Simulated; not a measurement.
# Cl on Ru(0001): change of the work function, part 2 of 5

How does Cl on the hcp site change the work function of Ru(0001) as the layer fills?

Plane-wave DFT, PBE, built-in PAW (the session's first sound run).

So far, work function, upper face (eV): step 2 (the clean slab) 5.03.

## Step 3: Adsorbate added, k-mesh 5×5×1, coverage 0.111 ML

System of this step: Cl/Ru(0001). The cell holds 37 atoms: 36 Ru and 1 Cl. Its edges and angles: a = 8.100 Å, b = 8.100 Å, c = 26.463 Å, α = 90.0°, β = 90.0°, γ = 60.0°. Vacuum lies along c.

The clean slab as it ended is repeated in the plane and the adsorbate is set on one face; the cell's size fixes the coverage, and the k-mesh shrinks with it to keep the sampling density about even. Adsorbate and upper layers relax, since the dipole depends on the height.

Contents of input.yaml:

```yaml
crystal:
  lattice:
    - [8.1, 0.0, 0.0]
    - [4.05, 7.0148057706, 0.0]
    - [0.0, 0.0, 26.4630599618]
  atoms:
    - { symbol: Ru, position: [0.2222222222, 0.2222222222, 0.340096724] }
    - { symbol: Ru, position: [0.0, 0.0, 0.4209037057] }
    - { symbol: Ru, position: [0.2222222222, 0.2222222222, 0.5024977493] }
    - { symbol: Ru, position: [0.0, 0.0, 0.5810816667] }
    - { symbol: Ru, position: [0.2222222222, 0.5555555556, 0.340096724] }
    - { symbol: Ru, position: [0.0, 0.3333333333, 0.4209037057] }
    - { symbol: Ru, position: [0.2222222222, 0.5555555556, 0.5024977493] }
    - { symbol: Ru, position: [0.0, 0.3333333333, 0.5810816667] }
    - { symbol: Ru, position: [0.2222222222, 0.8888888889, 0.340096724] }
    - { symbol: Ru, position: [0.0, 0.6666666667, 0.4209037057] }
    - { symbol: Ru, position: [0.2222222222, 0.8888888889, 0.5024977493] }
    - { symbol: Ru, position: [0.0, 0.6666666667, 0.5810816667] }
    - { symbol: Ru, position: [0.5555555556, 0.2222222222, 0.340096724] }
    - { symbol: Ru, position: [0.3333333333, 0.0, 0.4209037057] }
    - { symbol: Ru, position: [0.5555555556, 0.2222222222, 0.5024977493] }
    - { symbol: Ru, position: [0.3333333333, 0.0, 0.5810816667] }
    - { symbol: Ru, position: [0.5555555556, 0.5555555556, 0.340096724] }
    - { symbol: Ru, position: [0.3333333333, 0.3333333333, 0.4209037057] }
    - { symbol: Ru, position: [0.5555555556, 0.5555555556, 0.5024977493] }
    - { symbol: Ru, position: [0.3333333333, 0.3333333333, 0.5810816667] }
    - { symbol: Ru, position: [0.5555555556, 0.8888888889, 0.340096724] }
    - { symbol: Ru, position: [0.3333333333, 0.6666666667, 0.4209037057] }
    - { symbol: Ru, position: [0.5555555556, 0.8888888889, 0.5024977493] }
    - { symbol: Ru, position: [0.3333333333, 0.6666666667, 0.5810816667] }
    - { symbol: Ru, position: [0.8888888889, 0.2222222222, 0.340096724] }
    - { symbol: Ru, position: [0.6666666667, 0.0, 0.4209037057] }
    - { symbol: Ru, position: [0.8888888889, 0.2222222222, 0.5024977493] }
    - { symbol: Ru, position: [0.6666666667, 0.0, 0.5810816667] }
    - { symbol: Ru, position: [0.8888888889, 0.5555555556, 0.340096724] }
    - { symbol: Ru, position: [0.6666666667, 0.3333333333, 0.4209037057] }
    - { symbol: Ru, position: [0.8888888889, 0.5555555556, 0.5024977493] }
    - { symbol: Ru, position: [0.6666666667, 0.3333333333, 0.5810816667] }
    - { symbol: Ru, position: [0.8888888889, 0.8888888889, 0.340096724] }
    - { symbol: Ru, position: [0.6666666667, 0.6666666667, 0.4209037057] }
    - { symbol: Ru, position: [0.8888888889, 0.8888888889, 0.5024977493] }
    - { symbol: Ru, position: [0.6666666667, 0.6666666667, 0.5810816667] }
    - { symbol: Cl, position: [0.2222222222, 0.2222222222, 0.659903276] }
kpoints:
  mp_grid: { grid: [5, 5, 1] }
hamiltonian:
  xc: pbe
scf:
  occupations: { method: fermi_dirac, width: 0.1 }
  convergence: { dr2_threshold: 1.0e-08 }
efield:
  axis: 3
  dipole_correction: true
  ramp_position: 0.97
  ramp_width: 0.06
relax:
  f_tol: 0.02
  max_steps: 60
  constraints:
    - { sites: [0, 1, 4, 5, 8, 9, 12, 13, 16, 17, 20, 21, 24, 25, 28, 29, 32, 33] }
output:
  bader: true
  write_potential: true
  write_density: true
  volumetric_format: npy
```

On the command line:

```
$ dft run input.yaml --threads 4 --pin off --max-ram 12288MiB --backend cpu --events-out ev --progress --plain --runs-dir out
```

Numbers of over 12 decimals in the logs are rounded to 6 here.

Output:

```text
[...]
Crystal: 37 atoms, lattice volume = 1503.629 Å³
Basis set: ecut = 420 eV, 29423 PW (Γ), exchange–correlation on 120×120×360 points (8 copies of the dense FFT grid, shifted against one another)
Bands: 350, of which v1, the nominal top of the filled ones, is band 292 counted from 1 (291 counted from 0)
Symmetry: 6 space group operations
[...]
k-points: 5 of 25 (time reversal used)
[...]
SCF iter   1: F=—  HF=-212696.242982 eV  |F-HF|=—  |Δ(HF+E_count)|=         —  Δρ=8.63e-3  dr2=6.05e0  ethr=1.77e-3  p=0.039 e·Å  D=4.70e-3 V/Å  ΔV_dip=-0.12 eV  dr2_dipole=3.88e-1  V_vac-E_F(+/−)=4.60/4.72 eV  ⟨swp⟩=7.4  Hψ=7390  notcnv=0  defer=2
[...]
SCF iter  10: F=-212696.133468 eV  HF=-212696.133468 eV  |F-HF|=1.19e-7  |Δ(HF+E_count)|=   3.11e-8  Δρ=6.98e-7  dr2=7.12e-9  ethr=1.72e-12  p=0.004 e·Å  D=4.98e-4 V/Å  ΔV_dip=-0.01 eV  dr2_dipole=6.52e-10  V_vac-E_F(+/−)=5.05/5.06 eV  ⟨swp⟩=8.4  Hψ=14277  notcnv=0
SCF 1 converged in 10 iterations: F = -212696.133468 eV  dr2 = 7.12e-9
[...]
relax step   1: F+E_penalty+E_count = -212696.13346802 eV  Δ(F+E_penalty+E_count) = +0.000e0 eV  max|allowed force component| = 8.323e-1 eV/Å  Δτ_max = 0.0000 Å  (10 SCF iters, accepted)
[...]
SCF iter  10: F=-212696.243072 eV  HF=-212696.243072 eV  |F-HF|=6.64e-9  |Δ(HF+E_count)|=   2.10e-8  Δρ=1.81e-7  dr2=1.10e-9  ethr=1.72e-12  p=0.037 e·Å  D=4.41e-3 V/Å  ΔV_dip=-0.12 eV  dr2_dipole=2.34e-12  V_vac-E_F(+/−)=4.94/5.06 eV  ⟨swp⟩=9.4  Hψ=11235  notcnv=0
SCF 2 converged in 10 iterations: F = -212696.243072 eV  dr2 = 1.10e-9
[...]
relax step   2: F+E_penalty+E_count = -212696.24307194 eV  Δ(F+E_penalty+E_count) = -1.096e-1 eV  max|allowed force component| = 3.193e-1 eV/Å  Δτ_max = 0.0960 Å  (10 SCF iters, accepted)
SCF iter   1: F=—  HF=-212696.255363 eV  |F-HF|=—  |Δ(HF+E_count)|=         —  Δρ=8.84e-4  dr2=1.71e-2  ethr=3.40e-5  p=0.037 e·Å  D=4.41e-3 V/Å  ΔV_dip=-0.12 eV  dr2_dipole=8.42e-4  V_vac-E_F(+/−)=4.95/5.06 eV  ⟨swp⟩=3.8  Hψ=3400  notcnv=0  defer=8
[...]
SCF iter   9: F=-212696.253149 eV  HF=-212696.253149 eV  |F-HF|=1.23e-8  |Δ(HF+E_count)|=   5.73e-8  Δρ=2.81e-7  dr2=1.93e-9  ethr=1.72e-12  p=0.052 e·Å  D=6.26e-3 V/Å  ΔV_dip=-0.17 eV  dr2_dipole=1.40e-10  V_vac-E_F(+/−)=4.90/5.06 eV  ⟨swp⟩=9.4  Hψ=11419  notcnv=0
SCF 3 converged in 9 iterations: F = -212696.253149 eV  dr2 = 1.93e-9
relax step   3: F+E_penalty+E_count = -212696.25314935 eV  Δ(F+E_penalty+E_count) = -1.008e-2 eV  max|allowed force component| = 6.815e-2 eV/Å  Δτ_max = 0.0623 Å  (9 SCF iters, accepted)
SCF iter   1: F=—  HF=-212696.252990 eV  |F-HF|=—  |Δ(HF+E_count)|=         —  Δρ=2.81e-4  dr2=1.69e-3  ethr=1.77e-6  p=0.052 e·Å  D=6.26e-3 V/Å  ΔV_dip=-0.17 eV  dr2_dipole=1.95e-5  V_vac-E_F(+/−)=4.90/5.06 eV  ⟨swp⟩=3.0  Hψ=3026  notcnv=0  defer=8
[...]
SCF iter   7: F=-212696.254249 eV  HF=-212696.254249 eV  |F-HF|=2.12e-8  |Δ(HF+E_count)|=   7.33e-8  Δρ=4.44e-7  dr2=4.61e-9  ethr=1.72e-12  p=0.050 e·Å  D=6.04e-3 V/Å  ΔV_dip=-0.16 eV  dr2_dipole=1.19e-10  V_vac-E_F(+/−)=4.90/5.06 eV  ⟨swp⟩=10.2  Hψ=12371  notcnv=0
SCF 4 converged in 7 iterations: F = -212696.254249 eV  dr2 = 4.61e-9
[...]
relax step   4: F+E_penalty+E_count = -212696.25424916 eV  Δ(F+E_penalty+E_count) = -1.100e-3 eV  max|allowed force component| = 9.848e-3 eV/Å  Δτ_max = 0.0104 Å  (7 SCF iters, accepted)
NSCF: frozen V_eff on 5 k-points
[...]
WARN: The output density's exchange-correlation potential varies sharply where the density is thin. Do not read a vacuum level from v_tot or v_xc, or from such a field of the output density. On a cell that repeats whose density bears no net charge and no dipole along the vacuum's axis use v_es (v_loc + v_h of the components); under efield.dipole_correction with no amplitude use v_es + v_field, which holds any externa [...]
SCF converged after 7 iterations
Free energy (F): -212696.254249 eV
[...]
Internal energy: -212694.804642 eV  (E = F + TS)
E sigma→0 (E₀):  -212695.529445 eV
Entropy (-TS):   -1.449607 eV (-39.179 meV/atom)
Fermi energy:    4.486737 eV
Dipole field:    D = 0.006030 V/Å  (p = 0.050106 e·Å, saw-weighted, corrected)
Work function:   Φ+ = 4.9049 eV   Φ− = 5.0645 eV
[...]
--- Forces (eV/Å), atoms counted from 1 ---
  atom   1  Ru     0.00000000     0.00000000     0.45030106
  atom   2  Ru    -0.02396230    -0.01383464    -0.58967879
  atom   3  Ru     0.00000000     0.00000000    -0.00260147
  atom   4  Ru     0.00459647     0.00265377     0.00135538
  atom   5  Ru    -0.04520767    -0.00565455     0.49103035
  atom   6  Ru    -0.00879836     0.00507973    -0.44144128
  atom   7  Ru    -0.00495952    -0.00487392     0.00302985
  atom   8  Ru    -0.00852882     0.00492412    -0.00593913
  atom   9  Ru    -0.01770685     0.04197826     0.49103035
  atom  10  Ru    -0.00000000     0.02766928    -0.58967879
  atom  11  Ru     0.00174118     0.00673203     0.00302985
  atom  12  Ru    -0.00000000    -0.00530754     0.00135538
  atom  13  Ru    -0.02750081    -0.03632371     0.49103035
  atom  14  Ru    -0.00000000    -0.01015947    -0.44144128
  atom  15  Ru    -0.00670070    -0.00185811     0.00302985
  atom  16  Ru    -0.00000000    -0.00984823    -0.00593913
  atom  17  Ru     0.00000000     0.00000000     0.47442567
  atom  18  Ru     0.00879836     0.00507973    -0.44144128
  atom  19  Ru     0.00000000     0.00000000     0.00322254
  atom  20  Ru     0.00852882     0.00492412    -0.00593913
  atom  21  Ru     0.01770685     0.04197826     0.49103035
  atom  22  Ru    -0.01080534     0.00623847    -0.42819311
  atom  23  Ru    -0.00174118     0.00673203     0.00302985
  atom  24  Ru    -0.00015955     0.00009211     0.00085068
  atom  25  Ru     0.02750081    -0.03632371     0.49103035
  atom  26  Ru     0.02396230    -0.01383464    -0.58967879
  atom  27  Ru     0.00670070    -0.00185811     0.00302985
  atom  28  Ru    -0.00459647     0.00265377     0.00135538
  atom  29  Ru     0.04520767    -0.00565455     0.49103035
  atom  30  Ru    -0.00000000    -0.01247693    -0.42819311
  atom  31  Ru     0.00495952    -0.00487392     0.00302985
  atom  32  Ru     0.00000000    -0.00018423     0.00085068
  atom  33  Ru     0.00000000     0.00000000     0.49437417
  atom  34  Ru     0.01080534     0.00623847    -0.42819311
  atom  35  Ru     0.00000000     0.00000000    -0.00026443
  atom  36  Ru     0.00015955     0.00009211     0.00085068
  atom  37  Cl     0.00000000     0.00000000     0.00533663
  max |Σ_I F_I| component: 1.67e-5 eV/Å
--- Band table (eV; the first three rows and the last of 5) ---
  k-point 0: bands = [... 288 lower, 4.7738, 4.7738, 4.7804, 4.7954, 4.7954, 4.8158, 4.8454, 4.8473, ... 54 higher]
  k-point 1: bands = [... 288 lower, 4.5056, 4.5259, 4.5379, 4.5533, 4.5755, 4.6059, 4.6667, 4.7136, ... 54 higher]
  k-point 2: bands = [... 288 lower, 4.2927, 4.3355, 4.4309, 4.4967, 4.5215, 4.5234, 4.6313, 4.6641, ... 54 higher]
  k-point 4: bands = [... 288 lower, 4.2083, 4.2869, 4.3686, 4.4207, 4.4704, 4.4772, 4.4931, 4.5255, ... 54 higher]
--- Relaxed structure (4 steps of the walk, 4 accepted, 0 SCFs on fresh bases) ---
  F+E_penalty+E_count = -212696.25424916 eV   max|allowed force component| = 9.848e-3 eV/Å
  atoms:
    - { symbol: Ru, position: [0.222222, 0.222222, 0.340096724] }
    - { symbol: Ru, position: [-1.1111125783211261e-11, -1.111112578321126e-11, 0.420904] }
    - { symbol: Ru, position: [0.222222, 0.222222, 0.501690] }
    - { symbol: Ru, position: [-0.00242194, -0.00242194, 0.580677] }
    - { symbol: Ru, position: [0.222222, 0.555556, 0.340096724] }
    - { symbol: Ru, position: [2.2222224060897133e-11, 0.333333, 0.420904] }
    - { symbol: Ru, position: [0.222873, 0.555428, 0.502680] }
    - { symbol: Ru, position: [-0.00225456, 0.334461, 0.582163] }
    - { symbol: Ru, position: [0.222222, 0.888889, 0.340096724] }
    - { symbol: Ru, position: [-1.1111056519297335e-11, 0.666667, 0.420904] }
    - { symbol: Ru, position: [0.222873, 0.888366, 0.502680] }
    - { symbol: Ru, position: [-0.00242194, 0.671511, 0.580677] }
    - { symbol: Ru, position: [0.555556, 0.222222, 0.340096724] }
    - { symbol: Ru, position: [0.333333, 2.2222210308134437e-11, 0.420904] }
    - { symbol: Ru, position: [0.555428, 0.222873, 0.502680] }
    - { symbol: Ru, position: [0.334461, -0.00225456, 0.582163] }
    - { symbol: Ru, position: [0.555556, 0.555556, 0.340096724] }
    - { symbol: Ru, position: [0.333333, 0.333333, 0.420904] }
    - { symbol: Ru, position: [0.555556, 0.555556, 0.501990] }
    - { symbol: Ru, position: [0.334461, 0.334461, 0.582163] }
    - { symbol: Ru, position: [0.555556, 0.888889, 0.340096724] }
    - { symbol: Ru, position: [0.333333, 0.666667, 0.420904] }
    - { symbol: Ru, position: [0.555428, 0.888366, 0.502680] }
    - { symbol: Ru, position: [0.334049, 0.666309, 0.580989] }
    - { symbol: Ru, position: [0.888889, 0.222222, 0.340096724] }
    - { symbol: Ru, position: [0.666667, -1.111112578321126e-11, 0.420904] }
    - { symbol: Ru, position: [0.888366, 0.222873, 0.502680] }
    - { symbol: Ru, position: [0.671511, -0.00242194, 0.580677] }
    - { symbol: Ru, position: [0.888889, 0.555556, 0.340096724] }
    - { symbol: Ru, position: [0.666667, 0.333333, 0.420904] }
    - { symbol: Ru, position: [0.888366, 0.555428, 0.502680] }
    - { symbol: Ru, position: [0.666309, 0.334049, 0.580989] }
    - { symbol: Ru, position: [0.888889, 0.888889, 0.340096724] }
    - { symbol: Ru, position: [0.666667, 0.666667, 0.420904] }
    - { symbol: Ru, position: [0.888889, 0.888889, 0.502718] }
    - { symbol: Ru, position: [0.666309, 0.666309, 0.580989] }
    - { symbol: Cl, position: [0.222222, 0.222222, 0.654310] }
--- Bader charges: 37 sites ---
  site symbol  charge [e]  shift [e]
     0     Ru     -0.0523     0.0000
     1     Ru      0.0449     0.0000
     2     Ru      0.0613     0.0001
     3     Ru     -0.0293     0.0001
     4     Ru     -0.0513     0.0000
     5     Ru      0.0493     0.0000
     6     Ru      0.0488     0.0000
     7     Ru      0.0667     0.0003
     8     Ru     -0.0513     0.0000
     9     Ru      0.0449     0.0000
    10     Ru      0.0488     0.0000
    11     Ru     -0.0293     0.0001
    12     Ru     -0.0513     0.0000
    13     Ru      0.0494     0.0000
    14     Ru      0.0488     0.0000
    15     Ru      0.0667     0.0003
    16     Ru     -0.0548     0.0000
    17     Ru      0.0494     0.0000
    18     Ru      0.0631     0.0001
    19     Ru      0.0667     0.0003
    20     Ru     -0.0513     0.0000
    21     Ru      0.0511     0.0000
    22     Ru      0.0488     0.0000
    23     Ru     -0.0384     0.0001
    24     Ru     -0.0513     0.0000
    25     Ru      0.0449     0.0000
    26     Ru      0.0487     0.0000
    27     Ru     -0.0293     0.0001
    28     Ru     -0.0513     0.0000
    29     Ru      0.0512     0.0000
    30     Ru      0.0488     0.0000
    31     Ru     -0.0384     0.0001
    32     Ru     -0.0540     0.0000
    33     Ru      0.0511     0.0000
    34     Ru      0.0631     0.0001
    35     Ru     -0.0384     0.0001
    36     Cl     -0.4445     0.0010
  estimated error of the sums over rays = 6.2e-4 e
```

The job ended after 11 min (4 threads of Arm Neoverse V1, shared host; peak memory 9.4 GiB).

This run has no spin polarisation although its electron count is odd.

Relaxation path:

| step | energy less that of the first step (eV) | largest force component (eV/Å) |
| --- | --- | --- |
| 1 | 0.0000 | 0.8323 |
| 2 | -0.1096 | 0.3193 |
| 3 | -0.1197 | 0.0682 |
| 4 | -0.1208 | 0.0098 |

The run keeps the 6 symmetry operations that it works with, so distortions that break them were not tested.

The atoms that moved most (Å):

| atom | dx | dy | dz | length |
| --- | --- | --- | --- | --- |
| Cl37 | 0.000 | 0.000 | -0.148 | 0.148 |
| Ru28 | 0.029 | -0.017 | -0.011 | 0.036 |
| Ru4 | -0.029 | -0.017 | -0.011 | 0.036 |
| Ru12 | 0.000 | 0.034 | -0.011 | 0.036 |
| Ru16 | 0.000 | -0.016 | 0.029 | 0.033 |
| Ru8 | -0.014 | 0.008 | 0.029 | 0.033 |
| Ru20 | 0.014 | 0.008 | 0.029 | 0.033 |
| Ru3 | 0.000 | 0.000 | -0.021 | 0.021 |

Final coordinates:

```xyz
37
Lattice="8.1000 0.0000 0.0000 4.0500 7.0148 0.0000 0.0000 0.0000 26.4631" Properties=species:S:1:pos:R:3
Ru    2.7000    1.5588    9.0000
Ru    0.0000    0.0000   11.1384
Ru    2.7000    1.5588   13.2763
Ru   -0.0294   -0.0170   15.3665
Ru    4.0500    3.8971    9.0000
Ru    1.3500    2.3383   11.1384
Ru    4.0548    3.8962   13.3024
Ru    1.3363    2.3462   15.4058
Ru    5.4000    6.2354    9.0000
Ru    2.7000    4.6765   11.1384
Ru    5.4032    6.2317   13.3024
Ru    2.7000    4.7105   15.3665
Ru    5.4000    1.5588    9.0000
Ru    2.7000    0.0000   11.1384
Ru    5.4016    1.5634   13.3024
Ru    2.7000   -0.0158   15.4058
Ru    6.7500    3.8971    9.0000
Ru    4.0500    2.3383   11.1384
Ru    6.7500    3.8971   13.2842
Ru    4.0637    2.3462   15.4058
Ru    8.1000    6.2354    9.0000
Ru    5.4000    4.6765   11.1384
Ru    8.0968    6.2317   13.3024
Ru    5.4044    4.6740   15.3748
Ru    8.1000    1.5588    9.0000
Ru    5.4000    0.0000   11.1384
Ru    8.0984    1.5634   13.3024
Ru    5.4294   -0.0170   15.3665
Ru    9.4500    3.8971    9.0000
Ru    6.7500    2.3383   11.1384
Ru    9.4452    3.8962   13.3024
Ru    6.7500    2.3433   15.3748
Ru   10.8000    6.2354    9.0000
Ru    8.1000    4.6765   11.1384
Ru   10.8000    6.2354   13.3034
Ru    8.0956    4.6740   15.3748
Cl    2.7000    1.5588   17.3150
```

Numbers from this step:

- energy at zero smearing: -212695.5294 eV
- work function, upper face: 4.905 eV
- work function, lower face: 5.064 eV
- dipole along the normal: 0.05011 e·Å
- step between the vacuum levels: -0.1595 eV

Running mean over 2.138 Å of the planar mean; the ramp of the sawtooth is left out. The electron's electrostatic potential energy less the Fermi level by z:

z (Å), electron's electrostatic potential energy less the Fermi level (eV) and a bar from the least value:
```
        4        5.1 ##############################
        5        5.1 ##############################
        6        5.0 ##############################
        7        3.9 ############################
        8       -6.3 #############
        9      -14.3 ##
       10      -14.6 #
       11      -14.8 #
       12      -14.6 #
       13      -14.8 #
       14      -15.4 
       15      -14.9 #
       16      -11.8 #####
       17        0.6 #######################
       18        3.7 ############################
       19        4.8 ##############################
       20        4.9 ##############################
       21        4.9 ##############################
       22        4.9 ##############################
       23        4.9 ##############################
```

The relaxation took 4 steps and lowered the energy by 0.12 eV; the largest force on the free atoms ends at 0.0098 eV/Å.

The covered face has 4.90 eV, -0.12 eV against the clean one; the bare back face has moved by +0.00 eV, a measure of how thin the slab is.

(Continued in part 3 of 5.)

[Logs are printed without paths, hosts, clocks, repeated set-up lines and the standing remarks that a program may print on its own settings, such as how far it seeks lower states.]

[Hosts, paths, dates, database ids (printed as entryN), source tags and the programs' standing remarks are cut or masked in the printed files.]

[Maps of the electrostatic potential energy from the program leave out the sawtooth potential of an applied field or a dipole correction, so their vacuum need not be flat; planar profiles and work functions include it.]
